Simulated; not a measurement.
# YbAg (Pm-3m): phonons along a line and the smearing

Wanted: frequencies of YbAg (Pm-3m) solved wavevector by wavevector at several smearings.

Main program and level: unnamed code; DFT PBEsol, scalar-relativistic, plane waves, PAW; PAW set soft_1.

## (1) Starting point

Symmetry: Pm-3m, No. 221, cubic system. Conventional cell: a = 3.679 Å, b = 3.679 Å, c = 3.679 Å, α = 90.00°, β = 90.00°, γ = 90.00°. Nearest to Yb lie 8 Ag at 3.19 Å. Ag has 8 Yb at 3.19 Å nearest. Farther neighbours are not listed.

## (2) Relaxation

The structure is brought to rest under this functional.

Input file input.yaml:

```yaml
crystal:
  lattice:
    - [3.6787, 0.0, 0.0]
    - [0.0, 3.6787, 0.0]
    - [0.0, 0.0, 3.6787]
  atoms:
    - { symbol: Yb, position: [0.5, 0.5, 0.5] }
    - { symbol: Ag, position: [0.0, 0.0, 0.0] }
kpoints:
  mp_grid: { grid: [8, 8, 8] }
hamiltonian:
  xc: pbesol
  pseudopotentials: { kind: paw, paw: { folder: soft_1 }, xc_functional: pbe }
scf:
  occupations: { method: gaussian, width: 0.1 }
output:
  forces: true
  stress: true
  eigenvalues: true
  write_density: true
  write_potential: true
  elf: true
  volumetric_format: npy
relax:
  adjacent_minimum: "off"
  f_tol: 0.005
  max_steps: 80
  cell: { stress_tol: 0.05 }
```

The run is started by

```sh
$ dft run input.yaml --threads 4 --pin off --max-ram 12288MiB --backend cpu --events-out ev --progress --plain --runs-dir out
```

Numbers of over 12 decimals in the logs are rounded to 6 here.

Log:

```text
[the first part of the log is left out]
  E_xc         = -319.001406
  E_vxc        = -389.176202  (∫ρ·V_xc dr)
  E_paw        = -11289.557581  (= ΣΔE_a)
  E_vpaw       = -726.666508  (= ΣTr[D̂ρ^β])
  E_aug_tail   = 0.000388  (compensation charges beyond the density's cutoff)
  E_ewald      = -6814.969210
  E_core_change = 1.449958  (= ΣΔE_core)
  E_smearing   = -0.014350  (= −TS)
  E_closure    = 0.000000  (closes the sum)
  Σ components = -21199.731875   (vs F -21199.731875, Δ=0.00e0)
--- Forces (eV/Å), atoms counted from 1 ---
  atom   1  Yb     0.00000000    -0.00000000    -0.00000000
  atom   2  Ag     0.00000000     0.00000000    -0.00000000
  max |Σ_I F_I| component: 4.93e-30 eV/Å
--- Stress (GPa, compression-positive) ---
       -0.002097       0.000000       0.000000
        0.000000      -0.002097      -0.000000
        0.000000       0.000000      -0.002097
  P = ⅓ Tr σ = -0.0021 GPa (-0.021 kbar)
--- Band table (eV; the first three rows and the last of 35) ---
  k-point 0: bands = ["-77.6990", "-41.1686", "-41.1686", "-41.1686", "-36.7619", "-8.9785", "-8.9785", "-8.9785", "8.0783", "9.2562", "9.2562", "10.0567", "10.0567", "10.0567", "14.3233", "14.3233", "14.3233", "14.3371", "14.3371", "14.3371", "14.3731", "16.4889", "16.4889", "21.0023", "21.0023", "21.0023"]
  k-point 1: bands = ["-77.6989", "-41.1694", "-41.1685", "-41.1685", "-36.7604", "-9.0206", "-8.9756", "-8.9756", "8.3310", "9.2891", "9.3468", "10.0342", "10.0342", "10.0657", "14.3205", "14.3252", "14.3300", "14.3300", "14.3468", "14.3468", "14.3775", "16.3432", "16.4452", "19.6272", "19.6272", "20.3713"]
  k-point 2: bands = ["-77.6989", "-41.1715", "-41.1684", "-41.1684", "-36.7569", "-9.1206", "-8.9685", "-8.9685", "9.0183", "9.3707", "9.6110", "9.9813", "9.9813", "10.0875", "14.2702", "14.3305", "14.3455", "14.3455", "14.3733", "14.3733", "14.3882", "15.4507", "16.3341", "18.5167", "18.5167", "20.1680"]
  k-point 34: bands = ["-77.6985", "-41.1731", "-41.1731", "-41.1731", "-36.7348", "-9.1883", "-9.1883", "-9.1883", "9.6388", "9.6388", "9.6388", "10.4952", "10.4952", "13.9606", "13.9606", "13.9606", "14.1303", "14.3338", "14.3338", "14.3338", "14.3872", "14.3872", "14.3872", "17.4372", "21.2941", "21.2941"]
--- Relaxed structure (4 steps of the walk, 4 accepted, 2 SCFs on fresh bases) ---
  F+E_penalty+E_count = -21199.73187547 eV   max|allowed force component| = 2.794e-30 eV/Å   (the final SCF, on the basis selected at the relaxed cell)
  cell:  # Å, volume = 45.9346 Å³
    - [3.581348, 0, 0]
    - [0, 3.581348, 0]
    - [0, 0, 3.581348]
  atoms:
    - { symbol: Yb, position: [0.5, 0.5, 0.5] }
    - { symbol: Ag, position: [0, 0, 0] }
```

Run time: 5 s. Hardware: 4 threads of Arm Neoverse V2, shared host; peak memory 0.38 GiB.

Step by step:

```
step  energy less that of the first step (eV)  largest force component (eV/Å)  pressure (GPa)  volume (Å³)
   1                                   0.0000                          0.0000           -3.62        49.78
   2                                  -0.0483                          0.0000            0.21        45.77
   3                                  -0.0483                          0.0000           -0.03        45.98
   4                                  -0.0468                          0.0000           -0.05        45.98
   5                                  -0.0468                          0.0000            0.00        45.93
   6                                  -0.0468                          0.0000            0.00        45.93
```

The log counts 2 steps on a newly chosen plane-wave basis, not all of them marked here; energy and pressure can jump at such steps.

```
conventional cell, symmetrised  before  after  change
                         a (Å)   3.679  3.581  -2.6 %
                         b (Å)   3.679  3.581  -2.6 %
                         c (Å)   3.679  3.581  -2.6 %
              volume (Å³/atom)   24.89  22.97  -7.7 %
```

The relaxed structure:

```xyz
2
Lattice="3.5813 0.0000 0.0000 0.0000 3.5813 0.0000 0.0000 0.0000 3.5813" Properties=species:S:1:pos:R:3 pbc="T T T"
Yb    1.7907    1.7907    1.7907
Ag    0.0000    0.0000    0.0000
```

Numbers from this step:

- pressure: -0.002097 GPa
- volume per atom: 22.97 Å³/atom
- metallic on mesh: yes
- gap on the k-mesh: 0 eV

Electrostatic potential energy in the ac plane at fractional y = 0.500, with atoms of Yb within 0.2 Å of it. With pseudopotentials it is smooth inside the atoms' cores, unlike the true potential.

Values in eV, 14 rows by 14 columns, each cell a mean:
```
 18  18  17  17  16  15  14  14  14  15  16  17  17  18
 18  17  17  16  14  12  11  11  11  13  14  16  17  17
 17  17  16  14  11   7   2   0   3   8  12  14  16  17
 16  16  14  11   2 -10 -20 -24 -19  -8   5  12  14  16
 16  15  12   5 -13 -30 -39 -41 -37 -27  -8   8  13  15
 15  14  11  -1 -24 -39 -46 -47 -45 -37 -19   3  11  14
 15  13  10  -5 -29 -43 -47 -47 -47 -41 -24   0  11  14
 15  14  11  -2 -26 -40 -46 -47 -46 -39 -20   2  11  14
 15  14  12   4 -16 -32 -40 -43 -39 -30 -10   7  12  15
 16  15  14   9  -1 -16 -26 -29 -24 -13   2  11  14  16
 17  16  15  13   9   4  -2  -5  -1   5  11  14  16  17
 17  17  17  15  14  12  11  10  11  12  14  16  17  17
 18  18  17  16  15  14  14  13  14  15  16  17  17  18
 18  18  17  17  16  15  15  15  15  16  16  17  18  18
```
Columns run along a (3.6 Å; values clipped at the 3rd and 97th percentile), rows up along c (3.6 Å). Atoms in or near the plane, at fractional coordinates: Yb at (0.50, 0.50).

ELF in the ac plane at fractional y = 0.500, with atoms of Yb within 0.2 Å of it. It is the smooth field of the valence electrons, not physical close to the nuclei.

Values, 14 rows by 14 columns, each cell a mean:
```
0.30 0.30 0.30 0.26 0.18 0.11 0.08 0.07 0.08 0.12 0.20 0.27 0.30 0.30
0.31 0.30 0.26 0.18 0.11 0.08 0.08 0.08 0.08 0.08 0.12 0.20 0.27 0.30
0.30 0.26 0.18 0.11 0.10 0.16 0.24 0.27 0.23 0.15 0.09 0.12 0.20 0.27
0.24 0.18 0.11 0.11 0.25 0.45 0.57 0.61 0.56 0.41 0.20 0.09 0.12 0.20
0.16 0.11 0.08 0.20 0.49 0.68 0.73 0.73 0.73 0.66 0.41 0.15 0.08 0.12
0.11 0.08 0.08 0.30 0.62 0.73 0.64 0.53 0.66 0.73 0.56 0.23 0.08 0.08
0.09 0.06 0.09 0.35 0.67 0.71 0.47 0.26 0.53 0.73 0.61 0.27 0.08 0.07
0.10 0.07 0.09 0.32 0.64 0.73 0.60 0.47 0.64 0.73 0.57 0.24 0.08 0.08
0.15 0.10 0.08 0.22 0.52 0.70 0.73 0.71 0.73 0.68 0.45 0.16 0.08 0.11
0.23 0.16 0.10 0.12 0.31 0.52 0.64 0.67 0.62 0.49 0.25 0.10 0.11 0.18
0.29 0.24 0.16 0.10 0.12 0.22 0.32 0.35 0.30 0.20 0.11 0.11 0.18 0.26
0.31 0.29 0.24 0.16 0.10 0.08 0.09 0.09 0.08 0.08 0.11 0.18 0.26 0.30
0.30 0.30 0.29 0.24 0.16 0.10 0.07 0.06 0.08 0.11 0.18 0.26 0.30 0.30
0.29 0.30 0.31 0.29 0.23 0.15 0.10 0.09 0.11 0.16 0.24 0.30 0.31 0.30
```
Columns run along a (3.6 Å), rows up along c (3.6 Å). Atoms in or near the plane, at fractional coordinates: Yb at (0.50, 0.50).

Valence density in the ac plane at fractional y = 0.500, with atoms of Yb within 0.2 Å of it. It is the smooth field of the valence electrons, not physical close to the nuclei.

Values in e/Å³, 14 rows by 14 columns, each cell a mean:
```
 0  0  0  0  0  0  0  0  0  0  0  0  0  0
 0  0  0  0  0  0  0  0  0  0  0  0  0  0
 0  0  0  0  0  0  0  0  0  0  0  0  0  0
 0  0  0  0  0  1  2  2  2  1  0  0  0  0
 0  0  0  0  1  3  7 10  6  3  1  0  0  0
 0  0  0  1  2  8 20 28 18  6  2  0  0  0
 0  0  0  1  3 12 33 47 28 10  2  0  0  0
 0  0  0  1  3  9 23 33 20  7  2  0  0  0
 0  0  0  0  1  4  9 12  8  3  1  0  0  0
 0  0  0  0  1  1  3  3  2  1  0  0  0  0
 0  0  0  0  0  0  1  1  1  0  0  0  0  0
 0  0  0  0  0  0  0  0  0  0  0  0  0  0
 0  0  0  0  0  0  0  0  0  0  0  0  0  0
 0  0  0  0  0  0  0  0  0  0  0  0  0  0
```
Columns run along a (3.6 Å), rows up along c (3.6 Å). Atoms in or near the plane, at fractional coordinates: Yb at (0.50, 0.50).

The largest force is now zero by symmetry and the largest stress component 0.0021 GPa, small enough for phonons.

## (3) Phonons along a line: Fermi–Dirac smearing of 0.1 eV

Each wavevector is solved by itself, so no interpolation smooths a dip of the branch.

Input file input.yaml:

```yaml
crystal:
  lattice:
    - [3.5813478269, 0.0, 0.0]
    - [0.0, 3.5813478269, 0.0]
    - [0.0, 0.0, 3.5813478269]
  atoms:
    - { symbol: Yb, position: [0.5, 0.5, 0.5] }
    - { symbol: Ag, position: [0.0, 0.0, 0.0] }
kpoints:
  mp_grid: { grid: [16, 16, 16] }
hamiltonian:
  xc: pbesol
  pseudopotentials: { kind: paw, paw: { folder: soft_1 }, xc_functional: pbe }
scf:
  occupations: { method: fermi_dirac, width: 0.1 }
output:
  eigenvalues: true
phonons:
  method: dfpt
  qpoints:
    - [0, 0, 0]
    - [0.0, 0.0625, 0.0]
    - [0.0, 0.1875, 0.0]
    - [0.0, 0.3125, 0.0]
    - [0.0, 0.4375, 0.0]
```

Log:

```text
[...]
Crystal: 2 atoms, lattice volume = 45.935 Å³
Basis set: ecut = 420 eV, 895 PW (Γ), exchange–correlation on 48×48×48 points (8 copies of the dense FFT grid, shifted against one another)
Bands: 26, of which v1, the nominal top of the filled ones, is band 22 counted from 1 (21 counted from 0)
Symmetry: 48 space group operations
k-points: 165 of 4096
[...]
SCF iter   1: F=—  HF=-21200.617048 eV  |F-HF|=—  |Δ(HF+E_count)|=         —  Δρ=9.50e-2  dr2=5.04e0  ethr=3.10e-3  ⟨swp⟩=5.3  Hψ=21083  notcnv=0
[...]
SCF iter  14: F=-21199.781800 eV  HF=-21199.781800 eV  |F-HF|=3.64e-12  |Δ(HF+E_count)|=  5.46e-11  Δρ=4.77e-8  dr2=1.16e-12  ethr=1.00e-12  ⟨swp⟩=7.6  Hψ=31497  notcnv=0
the search or the solves at the SCF's close seem to have found levels that the self-consistency loop had missed (the run counts 3). By its estimate they hold under 1e-12 electrons; where the run keeps them, the occupations were computed again with them
SCF 1 converged in 14 iterations: F = -21199.781800 eV  dr2 = 1.16e-12
[...]
NSCF: frozen V_eff on 165 k-points
[...]
DFPT response loops at q = (0, 0, 0) (fractional): preconditioner auto → Kerker (q_TF=auto, 2.698 Å⁻¹) (partly filled bands, converged f_vac=0.000); β = 1.00, the filter's whole step (`scf.mixing.beta` (0.50) is not read by the response loops under this deck's `scf.mixing.preconditioner`; to damp them name `kerker` or `kerker_dos`, under which they read `scf.mixing.beta`, and type it under 1.00, their step now; both keys bind the ground state too); Broyden in place of MSR1
[...]
SCF converged after 14 iterations
Free energy (F): -21199.781800 eV
[...]
Internal energy: -21199.661857 eV  (E = F + TS)
E sigma→0 (E₀):  -21199.721828 eV
Entropy (-TS):   -0.119943 eV (-59.972 meV/atom)
Fermi energy:    14.712951 eV
[...]
--- Band table (eV; the first three rows and the last of 165) ---
  k-point 0: bands = [... 18 lower, 14.2208, 14.2208, 14.2640, 16.4750, 16.4750, 20.9999, 20.9999, 20.9999]
  k-point 1: bands = [... 18 lower, 14.2233, 14.2233, 14.2652, 16.4502, 16.4637, 20.2801, 20.2801, 20.7874]
  k-point 2: bands = [... 18 lower, 14.2305, 14.2305, 14.2684, 16.3315, 16.4311, 19.6111, 19.6111, 20.3649]
  k-point 164: bands = [... 18 lower, 14.2170, 14.2170, 14.2756, 14.2756, 14.2756, 17.4333, 21.2863, 21.2863]
--- Phonons (Γ-DFPT): 2 representative perturbations + reference (Σ response iterations 7) ---
  ASR residual: 1.291e-4 → 0.000e0 eV/Å²; symmetrization residual: 4.145e-6 eV/Å²
  ASR residual per site (eV/Å²): 1.29e-4 3.94e-5
  Γ frequencies (cm⁻¹): 0.00 0.00 0.00 107.80 107.80 107.80
  non-analytic LO–TO correction: not included (Born effective charges unavailable; polar crystals: no LO–TO splitting at Γ)
--- Phonons (arbitrary-q DFPT): 5 explicit q-points ---
  q = [0, 0, 0] (of the zone-centre solve; hermiticity 2.92e-6, symmetrization 1.76e-11): -0.00 -0.00 0.00 107.80 107.80 107.80
  q = [0, 0.0625, 0] (4 solved perturbations in 4032 linear systems a pass and spin channel, the states on 1296 of 4096 k-point pairs; hermiticity 1.90e-6, symmetrization 2.92e-11): 10.59 10.59 15.64 107.25 107.30 107.30
[...]
sum rule: each row above includes the acoustic sum rule's correction from the zone centre's row sums; it moved no ω² by more than (0.45 cm⁻¹)²
```

The job ended after 6.8 min (4 threads; peak memory 3.7 GiB).

Each wavevector solved by linear response. Frequency against |q| along the line:

```
|q| along the line (Å⁻¹)  mode 1 = mode 2 (cm⁻¹)  mode 3 (cm⁻¹)  mode 4 (cm⁻¹)  mode 5 (cm⁻¹)  mode 6 (cm⁻¹)
                   0.000                       0              0            108            108            108
                   0.110                    10.6           15.6            107            107            107
                   0.329                    31.0           44.7            103            104            104
                   0.548                    49.2           65.2           96.4           96.4           99.5
                   0.768                    62.6           74.9           88.1           88.1           99.7
```

## (4) Phonons along a line: Fermi–Dirac smearing of 0.25 eV

The smearing blurs the Fermi surface that screens the phonons; a Fermi–Dirac width is an electronic temperature.

Edit input.yaml of step 3 so:

```diff
@@ -14,3 +14,3 @@
 scf:
-  occupations: { method: fermi_dirac, width: 0.1 }
+  occupations: { method: fermi_dirac, width: 0.25 }
 output:
```

Wider smearing eases the sum over k-points of a metal but moves the result away from its zero-temperature value.

Log:

```text
band count auto-derived: 27 (N_el = 43.0; filled up to band 22; 26 by the electrons, moments and atoms)
[...]
Crystal: 2 atoms, lattice volume = 45.935 Å³
Basis set: ecut = 420 eV, 895 PW (Γ), exchange–correlation on 48×48×48 points (8 copies of the dense FFT grid, shifted against one another)
Bands: 27, of which v1, the nominal top of the filled ones, is band 22 counted from 1 (21 counted from 0)
Symmetry: 48 space group operations
k-points: 165 of 4096
[...]
SCF iter   1: F=—  HF=-21200.813410 eV  |F-HF|=—  |Δ(HF+E_count)|=         —  Δρ=8.22e-2  dr2=3.80e0  ethr=3.10e-3  ⟨swp⟩=5.7  Hψ=21437  notcnv=0
[...]
SCF iter  12: F=-21200.063785 eV  HF=-21200.063785 eV  |F-HF|=0.00e0  |Δ(HF+E_count)|=    0.00e0  Δρ=4.91e-8  dr2=1.04e-12  ethr=1.00e-12  ⟨swp⟩=6.9  Hψ=24650  notcnv=0
SCF 1 converged in 12 iterations: F = -21200.063785 eV  dr2 = 1.04e-12
[...]
SCF converged after 12 iterations
Free energy (F): -21200.063785 eV
[...]
Internal energy: -21199.455096 eV  (E = F + TS)
E sigma→0 (E₀):  -21199.759440 eV
Entropy (-TS):   -0.608689 eV (-304.344 meV/atom)
Fermi energy:    14.762371 eV
[...]
--- Band table (eV; the first three rows and the last of 165) ---
  k-point 0: bands = [... 18 lower, 13.7966, 13.7966, 13.8377, 16.4187, 16.4187, 20.9001, 20.9001, 20.9001, ... 1 higher]
  k-point 1: bands = [... 18 lower, 13.7990, 13.7990, 13.8389, 16.3960, 16.4071, 20.2175, 20.2175, 20.7769, ... 1 higher]
  k-point 2: bands = [... 18 lower, 13.8059, 13.8059, 13.8425, 16.2846, 16.3734, 19.5486, 19.5486, 20.3426, ... 1 higher]
  k-point 164: bands = [... 18 lower, 13.8484, 13.8484, 13.9424, 13.9424, 13.9424, 17.4292, 21.2551, 21.2551, ... 1 higher]
[...]
ASR residual: 1.081e-3 → 0.000e0 eV/Å²; symmetrization residual: 4.523e-6 eV/Å²
  ASR residual per site (eV/Å²): 1.08e-3 1.18e-4
  Γ frequencies (cm⁻¹): 0.00 0.00 0.00 107.50 107.50 107.50
[...]
--- Phonons (arbitrary-q DFPT): 5 explicit q-points ---
[...]
```

The job ended after 7.1 min (4 threads; peak memory 3.8 GiB).

Each wavevector solved by linear response. Table of frequency by |q| along the line:

```
|q| along the line (Å⁻¹)  mode 1 = mode 2 (cm⁻¹)  mode 3 (cm⁻¹)  mode 4 = mode 5 (cm⁻¹)  mode 6 (cm⁻¹)
                   0.000                       0              0                     108            108
                   0.110                    10.7           16.2                     107            107
                   0.329                    31.5           46.0                     104            104
                   0.548                    49.9           66.9                    96.6            101
                   0.768                    63.7           75.2                    88.4            102
```

Against step 3 (now smearing width 0.25 eV), the free energy moves by -141.0 meV an atom.

## (5) Phonons along a line: Fermi–Dirac smearing of 0.04 eV

Each wavevector is solved by itself, so no interpolation smooths a dip of the branch.

Edit input.yaml of step 4 so:

```diff
@@ -14,3 +14,3 @@
 scf:
-  occupations: { method: fermi_dirac, width: 0.25 }
+  occupations: { method: fermi_dirac, width: 0.04 }
 output:
```

Narrower smearing comes nearer the zero-temperature value but asks more of the mesh.

Log:

```text
[...]
Crystal: 2 atoms, lattice volume = 45.935 Å³
Basis set: ecut = 420 eV, 895 PW (Γ), exchange–correlation on 48×48×48 points (8 copies of the dense FFT grid, shifted against one another)
Bands: 26, of which v1, the nominal top of the filled ones, is band 22 counted from 1 (21 counted from 0)
Symmetry: 48 space group operations
k-points: 165 of 4096
[...]
SCF iter   1: F=—  HF=-21200.599430 eV  |F-HF|=—  |Δ(HF+E_count)|=         —  Δρ=9.57e-2  dr2=5.10e0  ethr=3.10e-3  ⟨swp⟩=5.2  Hψ=21324  notcnv=0
[...]
SCF iter  13: F=-21199.734844 eV  HF=-21199.734844 eV  |F-HF|=0.00e0  |Δ(HF+E_count)|=    0.00e0  Δρ=1.12e-7  dr2=7.15e-12  ethr=1.00e-12  ⟨swp⟩=9.9  Hψ=30793  notcnv=0
SCF 1 converged in 13 iterations: F = -21199.734844 eV  dr2 = 7.15e-12
[...]
WARN: eigensolver did not converge in 4 slots of this pass, the one above among them; of largest residual over every band (k=152): 1 band(s) unlocked (lowest unlocked band 25, counted from 0; max residual 1.55e-3 eV among the unlocked bands, 1.55e-3 eV over every band); of lowest unlocked band (k=1): band 25
[...]
SCF converged after 13 iterations
Free energy (F): -21199.734844 eV
[...]
Internal energy: -21199.721440 eV  (E = F + TS)
E sigma→0 (E₀):  -21199.728142 eV
Entropy (-TS):   -0.013405 eV (-6.702 meV/atom)
Fermi energy:    14.698498 eV
[...]
--- Band table (eV; the first three rows and the last of 165) ---
  k-point 0: bands = [... 18 lower, 14.3640, 14.3640, 14.4068, 16.4948, 16.4948, 21.0022, 21.0022, 21.0022]
  k-point 1: bands = [... 18 lower, 14.3665, 14.3665, 14.4079, 16.4692, 16.4836, 20.3009, 20.3009, 20.7911]
  k-point 2: bands = [... 18 lower, 14.3738, 14.3738, 14.4111, 16.3479, 16.4513, 19.6322, 19.6322, 20.3729]
  k-point 164: bands = [... 18 lower, 14.3610, 14.3610, 14.4182, 14.4182, 14.4182, 17.4363, 21.2974, 21.2974]
[...]
ASR residual: 1.191e-4 → 0.000e0 eV/Å²; symmetrization residual: 3.920e-6 eV/Å²
  ASR residual per site (eV/Å²): 1.19e-4 5.63e-5
  Γ frequencies (cm⁻¹): 0.00 0.00 0.00 107.85 107.85 107.85
[...]
--- Phonons (arbitrary-q DFPT): 5 explicit q-points ---
[...]
```

It took 6.7 min on 4 threads; peak memory 3.7 GiB; 26 min of CPU time.

(Continued in part 2 of 2.)

[Logs are printed without paths, hosts, clocks, repeated set-up lines and the standing remarks that a program may print on its own settings, such as how far it seeks lower states.]

[Hosts, paths, dates, database ids (printed as entryN), source tags and the programs' standing remarks are cut or masked in the printed files.]
